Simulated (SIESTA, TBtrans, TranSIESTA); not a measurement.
# 4 layers of MgO(001) between Pd(100) leads (relaxed at zero bias, lead layers held): electron transport, part 2 of 2

Aim: how much does the transmission of 4 layers of MgO(001) between Pd(100) leads (relaxed at zero bias, lead layers held) hang on the level of theory, and what does each level cost? The current runs along the third cell vector; the first and last atoms are layers of the leads.

SIESTA 5.4.2, TranSIESTA 5.4.2 and TBtrans 5.4.2; PBE, numerical atomic orbitals (DZP), PseudoDojo norm-conserving files converted to PSML; other levels are named step by step (the session's first sound run).

So far, conductance (G₀): step 5 (transmission at zero bias) 6.2e-4; step 7 (case periodic cell) 6.3e-4. Also open channels of the lead: step 5 1.62.

In doubt: a PseudoDojo file used here is known to give poor structures and forces (steps 9, 12, 13), which bears on pressures, cells, forces and phonons.

### 9. T(E) at 0 V, case basis SZP, periodic cell

This step: PBE, numerical atomic orbitals (SZP), PseudoDojo norm-conserving files converted to PSML; Hamiltonian of the periodic cell between leads' self-energies (TBtrans 5.4.2).

TBT.fdf reads:

```
TS.Voltage 0 eV
TBT.HS DEV.TSHS
%block TBT.k
  18 0 0 0.0
  0 18 0 0.0
  0 0 1 0.0
%endblock TBT.k
%block TBT.Contour.line
  from -0.62 eV to 0.62 eV
  delta 0.04 eV
  method mid-rule
%endblock TBT.Contour.line
TBT.T.Bulk true
TBT.DOS.Gf true
TBT.T.Eig 0
TBT.Elecs.Eta 0.0001 eV
%include DEV.fdf
```

The run is started by

```
$ OMP_NUM_THREADS=1 mpirun -n 4 tbtrans TBT.fdf > szp.tbt0.out
```

The job ended after 25 s (4 MPI ranks of Arm Neoverse V1, shared host; peak memory 0.2 GiB).

One spin. The transmission by energy, zero at the Fermi level:

energy (eV), transmission and a bar from the least value:
```
   -0.600    0.00117 #######
   -0.560    0.00130 #########
   -0.520    0.00245 ##############################
   -0.480    0.00174 #################
   -0.440    0.00114 #######
   -0.400    0.00121 ########
   -0.360    0.00114 #######
   -0.320    0.00187 ####################
   -0.280    0.00123 ########
   -0.240    0.00127 #########
   -0.200    0.00135 ##########
   -0.160    0.00136 ###########
   -0.120    0.00109 ######
   -0.080    0.00103 #####
   -0.040    0.00079 
    0.000    0.00098 ####
    0.040    0.00086 ##
    0.080    0.00077 
    0.120    0.00079 
    0.160    0.00080 
    0.200    0.00085 #
    0.240    0.00089 ##
    0.280    0.00094 ###
    0.320    0.00097 ####
    0.360    0.00101 ####
    0.400    0.00105 #####
    0.440    0.00108 ######
    0.480    0.00112 ######
    0.520    0.00117 #######
    0.560    0.00121 ########
    0.600    0.00124 ########
```

The conductance is 8.9e-4 G0, 44 % over that of the case PBE, DZP. Per area that is a resistance of 1.12 Ω µm².

### 10. The junction at zero bias, case functional LDA, periodic cell

This step: LDA, numerical atomic orbitals (DZP), PseudoDojo norm-conserving files converted to PSML; periodic run of the junction (SIESTA 5.4.2).

Changed here: functional LDA, periodic cell. The functional moves the levels of the channel against the Fermi level. The electrode was run again at this level first.

DEV.fdf reads:

```
SystemLabel DEV
NumberOfAtoms 20
NumberOfSpecies 3
%block ChemicalSpeciesLabel
  1 46 Pd
  2 8 O
  3 12 Mg
%endblock ChemicalSpeciesLabel
LatticeConstant 1.0 Ang
%block LatticeVectors
  2.786001 0.000000 0.000000
  0.000000 2.786001 0.000000
  0.000000 0.000000 32.510000
%endblock LatticeVectors
AtomicCoordinatesFormat Ang
%block AtomicCoordinatesAndAtomicSpecies
  0.000000 0.000000 0.985000 1
  1.393000 1.393000 2.955000 1
  0.000000 0.000000 4.925000 1
  1.393000 1.393000 6.895000 1
  -0.000000 -0.000000 8.796777 1
  1.393000 1.393000 10.737979 1
  1.393000 1.393000 13.068219 2
  -0.000000 -0.000000 12.987343 3
  -0.000000 -0.000000 15.179136 2
  1.393000 1.393000 15.191877 3
  1.393000 1.393000 17.330847 2
  -0.000000 -0.000000 17.318040 3
  -0.000000 -0.000000 19.441815 2
  1.393000 1.393000 19.522563 3
  -0.000000 -0.000000 21.772020 1
  1.393000 1.393000 23.713238 1
  0.000000 0.000000 25.615000 1
  1.393000 1.393000 27.585000 1
  0.000000 0.000000 29.555000 1
  1.393000 1.393000 31.525000 1
%endblock AtomicCoordinatesAndAtomicSpecies
XC.Functional LDA
XC.Authors PW92
PAO.BasisSize DZP
PAO.EnergyShift 0.01 Ry
PAO.SplitNorm 0.15
Mesh.Cutoff 300 Ry
ElectronicTemperature 300 K
Spin non-polarized
MaxSCFIterations 200
SCF.MustConverge true
SCF.DM.Tolerance 0.0001
SCF.H.Tolerance 0.001 eV
SCF.Mixer.Method Pulay
SCF.Mixer.Weight 0.05
SCF.Mixer.History 10
WriteMullikenPop 1
%block kgrid.MonkhorstPack
  10 0 0 0.0
  0 10 0 0.0
  0 0 2 0.0
%endblock kgrid.MonkhorstPack
%block TS.Elecs
  Left
  Right
%endblock TS.Elecs
%block TS.Elec.Left
  HS ELEC.TSHS
  DM-init bulk
  chemical-potential Left
  semi-inf-direction -A3
  electrode-position 1
  bulk true
  Eta 0.0001 eV
  Out-of-core true
  tbt.Out-of-core false
%endblock TS.Elec.Left
%block TS.Elec.Right
  HS ELEC.TSHS
  DM-init bulk
  chemical-potential Right
  semi-inf-direction +A3
  electrode-position end -1
  bulk true
  Eta 0.0001 eV
  Out-of-core true
  tbt.Out-of-core false
%endblock TS.Elec.Right
%block TS.ChemPots
  Left
  Right
%endblock TS.ChemPots
%block TS.ChemPot.Left
  mu V/2
  contour.eq
    begin
      C-Left
      T-Left
    end
%endblock TS.ChemPot.Left
%block TS.Contour.C-Left
  part circle
  from -110.0 eV + V/2 to -10 kT + V/2
  points 40
  method g-legendre
%endblock TS.Contour.C-Left
%block TS.Contour.T-Left
  part tail
  from prev to inf
  points 10
  method g-fermi
%endblock TS.Contour.T-Left
%block TS.ChemPot.Right
  mu -V/2
  contour.eq
    begin
      C-Right
      T-Right
    end
%endblock TS.ChemPot.Right
%block TS.Contour.C-Right
  part circle
  from -110.0 eV - V/2 to -10 kT - V/2
  points 40
  method g-legendre
%endblock TS.Contour.C-Right
%block TS.Contour.T-Right
  part tail
  from prev to inf
  points 10
  method g-fermi
%endblock TS.Contour.T-Right
TS.Elecs.Neglect.Principal true
TS.Contours.Eq.Pole 2.5 eV
%block TS.Contours.nEq
  neq
%endblock TS.Contours.nEq
%block TS.Contour.nEq.neq
  part line
  from -|V|/2 - 5 kT to |V|/2 + 5 kT
  delta 0.02 eV
  method mid-rule
%endblock TS.Contour.nEq.neq
Diag.ParallelOverK true
SaveElectrostaticPotential true
DM.UseSaveDM true
SolutionMethod diagon
TS.HS.Save true
```

The run is started by

```
$ OMP_NUM_THREADS=1 mpirun -n 4 siesta DEV.fdf > lda.scf0.out
```

Elapsed: 2.3 min, on 4 MPI ranks; peak memory 1 GiB.

Counted from each run's Fermi level, the end layer's on-site energies lie 0.045 eV from those of the bulk electrode, a small step on average. The largest force on an atom between the electrode layers is 0.32 eV/Å.

### 11. Transmission at zero bias, case functional LDA, periodic cell

This step: LDA, numerical atomic orbitals (DZP), PseudoDojo norm-conserving files converted to PSML; Hamiltonian of the periodic cell between leads' self-energies (TBtrans 5.4.2).

TBT.fdf is that of step 9.

The run is started by

```
$ OMP_NUM_THREADS=1 mpirun -n 4 tbtrans TBT.fdf > lda.tbt0.out
```

Elapsed: 66 s, on 4 MPI ranks; peak memory 0.21 GiB.

One spin. Transmission against energy, zero at the Fermi level:

```csv
energy (eV),transmission
-0.600,6.0e-4
-0.560,7.0e-4
-0.520,0.00164
-0.480,0.00152
-0.440,5.6e-4
-0.400,6.3e-4
-0.360,6.9e-4
-0.320,7.3e-4
-0.280,6.3e-4
-0.240,6.6e-4
-0.200,6.6e-4
-0.160,6.9e-4
-0.120,6.4e-4
-0.080,6.2e-4
-0.040,0.00230
0.000,7.1e-4
0.040,5.8e-4
0.080,6.9e-4
0.120,6.5e-4
0.160,6.9e-4
0.200,7.2e-4
0.240,7.5e-4
0.280,7.8e-4
0.320,8.1e-4
0.360,8.5e-4
0.400,8.8e-4
0.440,9.1e-4
0.480,9.5e-4
0.520,9.8e-4
0.560,0.00101
0.600,0.00106
```

The conductance is 9.6e-4 G0, 1.5 times that of the case PBE, DZP. That is a thermal mean; T at the Fermi level itself gives 7.1e-4 G0, and T(E) is not smooth near it. Per area that is a resistance of 1.05 Ω µm².

### 12. The junction at zero bias

This step: PBE, numerical atomic orbitals (DZP), PseudoDojo norm-conserving files converted to PSML; periodic run of the junction (SIESTA 5.4.2).

 The transverse mesh named in this case acts in the transmission step alone.

DEV.fdf, as its differences from that of step 10:

```diff
@@ -37,4 +37,4 @@
 %endblock AtomicCoordinatesAndAtomicSpecies
-XC.Functional LDA
-XC.Authors PW92
+XC.Functional GGA
+XC.Authors PBE
 PAO.BasisSize DZP
```

The run is started by

```
$ OMP_NUM_THREADS=1 mpirun -n 4 siesta DEV.fdf > dense.scf0.out
```

It took 2.6 min on 4 MPI ranks; peak memory 1 GiB.

Counted from each run's Fermi level, the end layer's on-site energies lie 0.042 eV from those of the bulk electrode, a small step on average.

### 13. Transmission at zero bias

This step: PBE, numerical atomic orbitals (DZP), PseudoDojo norm-conserving files converted to PSML; Hamiltonian of the periodic cell between leads' self-energies (TBtrans 5.4.2).

TBT.fdf, as its differences from that of step 11:

```diff
@@ -3,4 +3,4 @@
 %block TBT.k
-  18 0 0 0.0
-  0 18 0 0.0
+  36 0 0 0.0
+  0 36 0 0.0
   0 0 1 0.0
```

The run is started by

```
$ OMP_NUM_THREADS=1 mpirun -n 4 tbtrans TBT.fdf > dense.tbt0.out
```

Run time: 4.3 min. Hardware: 4 MPI ranks; peak memory 0.34 GiB.

One spin. The transmission by energy, zero at the Fermi level:

```csv
energy (eV),transmission
-0.600,8.0e-4
-0.560,0.00386
-0.480,8.2e-4
-0.440,8.8e-4
-0.360,0.00149
-0.320,7.3e-4
-0.240,6.8e-4
-0.200,8.0e-4
-0.160,7.4e-4
-0.120,0.00681
-0.080,7.6e-4
-0.040,8.3e-4
0.000,9.5e-4
0.040,6.0e-4
0.080,7.0e-4
0.160,6.7e-4
0.200,7.0e-4
0.240,7.3e-4
0.320,8.0e-4
0.360,8.3e-4
0.440,8.9e-4
0.480,9.3e-4
0.560,9.9e-4
0.600,0.00103
```

The conductance is 8.6e-4 G0, 39 % over that of the case PBE, DZP. Per area that is a resistance of 1.16 Ω µm².

### 14. The ladder of levels

This step: transmission of one junction over levels of basis, functional and code, with cost (SIESTA post-processed).

The levels are set side by side. They share one geometry, unless a row names other leads, so they differ by the settings that each row names.

Times from shared hosts. Ladder, by row:

```
                                 level  program  T at E_F, sum over listed spins  conductance (G0)  r.m.s. of T(E) from the first row  core-minutes, all zero-bias steps
                              PBE, DZP  TBtrans                          6.69e-4           6.19e-4                                  0                              27.85
                         periodic cell  TBtrans                          6.41e-4           6.29e-4                            7.45e-4                              15.81
              basis SZP, periodic cell  TBtrans                          9.81e-4           8.94e-4                            7.70e-4                               7.72
         functional LDA, periodic cell  TBtrans                          7.09e-4           9.56e-4                            8.12e-4                              14.32
periodic cell, transverse k mesh 36×36  TBtrans                          9.48e-4           8.60e-4                           0.001453                              28.49
```

1e-10 stands for smaller values and for energies where a level's lead has no channel. Transmission against energy, zero at the Fermi level:

```csv
energy (eV),"PBE, DZP",periodic cell,"basis SZP, periodic cell","functional LDA, periodic cell","periodic cell, transverse k mesh …"
-0.600,5.4e-4,5.9e-4,0.00117,6.0e-4,8.0e-4
-0.560,5.0e-4,6.1e-4,0.00130,7.0e-4,0.00386
-0.520,7.8e-4,0.00140,0.00245,0.00164,8.9e-4
-0.480,0.00108,0.00138,0.00174,0.00152,8.2e-4
-0.440,6.5e-4,6.0e-4,0.00114,5.6e-4,8.8e-4
-0.400,4.8e-4,5.4e-4,0.00121,6.3e-4,7.3e-4
-0.360,5.4e-4,7.5e-4,0.00114,6.9e-4,0.00149
-0.320,0.00182,6.9e-4,0.00187,7.3e-4,7.3e-4
-0.280,5.2e-4,6.0e-4,0.00123,6.3e-4,8.4e-4
-0.200,5.5e-4,6.4e-4,0.00135,6.6e-4,8.0e-4
-0.160,0.00458,6.9e-4,0.00136,6.9e-4,7.4e-4
-0.120,7.4e-4,7.4e-4,0.00109,6.4e-4,0.00681
-0.080,6.6e-4,6.0e-4,0.00103,6.2e-4,7.6e-4
-0.040,5.7e-4,5.7e-4,7.9e-4,0.00230,8.3e-4
0.000,6.7e-4,6.4e-4,9.8e-4,7.1e-4,9.5e-4
0.040,5.4e-4,5.8e-4,8.6e-4,5.8e-4,6.0e-4
0.080,5.8e-4,9.2e-4,7.7e-4,6.9e-4,7.0e-4
0.120,6.0e-4,6.4e-4,7.9e-4,6.5e-4,6.4e-4
0.160,6.3e-4,6.7e-4,8.0e-4,6.9e-4,6.7e-4
0.200,6.6e-4,7.1e-4,8.5e-4,7.2e-4,7.0e-4
0.280,7.2e-4,7.6e-4,9.4e-4,7.8e-4,7.6e-4
0.320,7.6e-4,8.0e-4,9.7e-4,8.1e-4,8.0e-4
0.360,8.0e-4,8.3e-4,0.00101,8.5e-4,8.3e-4
0.400,8.4e-4,8.6e-4,0.00105,8.8e-4,8.6e-4
0.440,8.8e-4,8.9e-4,0.00108,9.1e-4,8.9e-4
0.520,9.7e-4,9.6e-4,0.00117,9.8e-4,9.6e-4
0.560,0.00102,9.9e-4,0.00121,0.00101,9.9e-4
0.600,0.00107,0.00103,0.00124,0.00106,0.00103
```

### 15. Results

- conductance, PBE, DZP: 6.2e-4 G₀
- conductance, periodic cell: 6.3e-4 G₀
- conductance, basis SZP, periodic cell: 8.9e-4 G₀
- conductance, functional LDA, periodic cell: 9.6e-4 G₀
- conductance, periodic cell, transverse k mesh 36×36: 8.6e-4 G₀
- largest force component left on a free atom in the relaxation shown, at its settings: 0.0632 eV/Å

The conductance is 6.2e-4 G0 by PBE, DZP and spans 6.2e-4 (PBE, DZP) to 9.6e-4 G0 (functional LDA, periodic cell) over the 5 levels of the ladder counted here; side tests aren't counted. So the choice matters moderately. In the case PBE, DZP the junction passes 0.038 % of what the lead's channels allow, which is tunnelling. Among rungs that give a conductance the cost spans 7.7 to 28 core-minutes on shared hosts, where costs within about 30 % count as alike and the number of cycles enters too; among the ladder's rungs the cheapest within 10 % of the conductance by PBE, DZP is periodic cell, a match at the Fermi level that need not hold over the whole curve. In the case functional LDA, periodic cell T(E) doesn't run one way near the Fermi level; it lies from 5.8e-4 to 0.0023 within 0.08 eV. T(E) is not on one transverse mesh throughout (18×18 and 36×36), so differences between cases hold the meshes' errors too. TranSIESTA warns that the electrodes have fewer than the 20 k-points along the current that it recommends. The first level has open boundaries; rungs on a periodic cell are best compared with each other, since against an open run the change of boundary enters too. The barrier is strained to the lead's lattice, with one termination and registry; semilocal functionals give it too small a gap. Of the session's 17 records, 4 are not shown: repeated electrode runs and relaxations, cycles of the same form as earlier ones, some side tests of settings, or summaries that rest on unsound runs.

[Logs are printed without paths, hosts, clocks, repeated set-up lines and the standing remarks that a program may print on its own settings, such as how far it seeks lower states.]

[Hosts, paths, dates, database ids (printed as entryN), source tags and the programs' standing remarks are cut or masked in the printed files.]
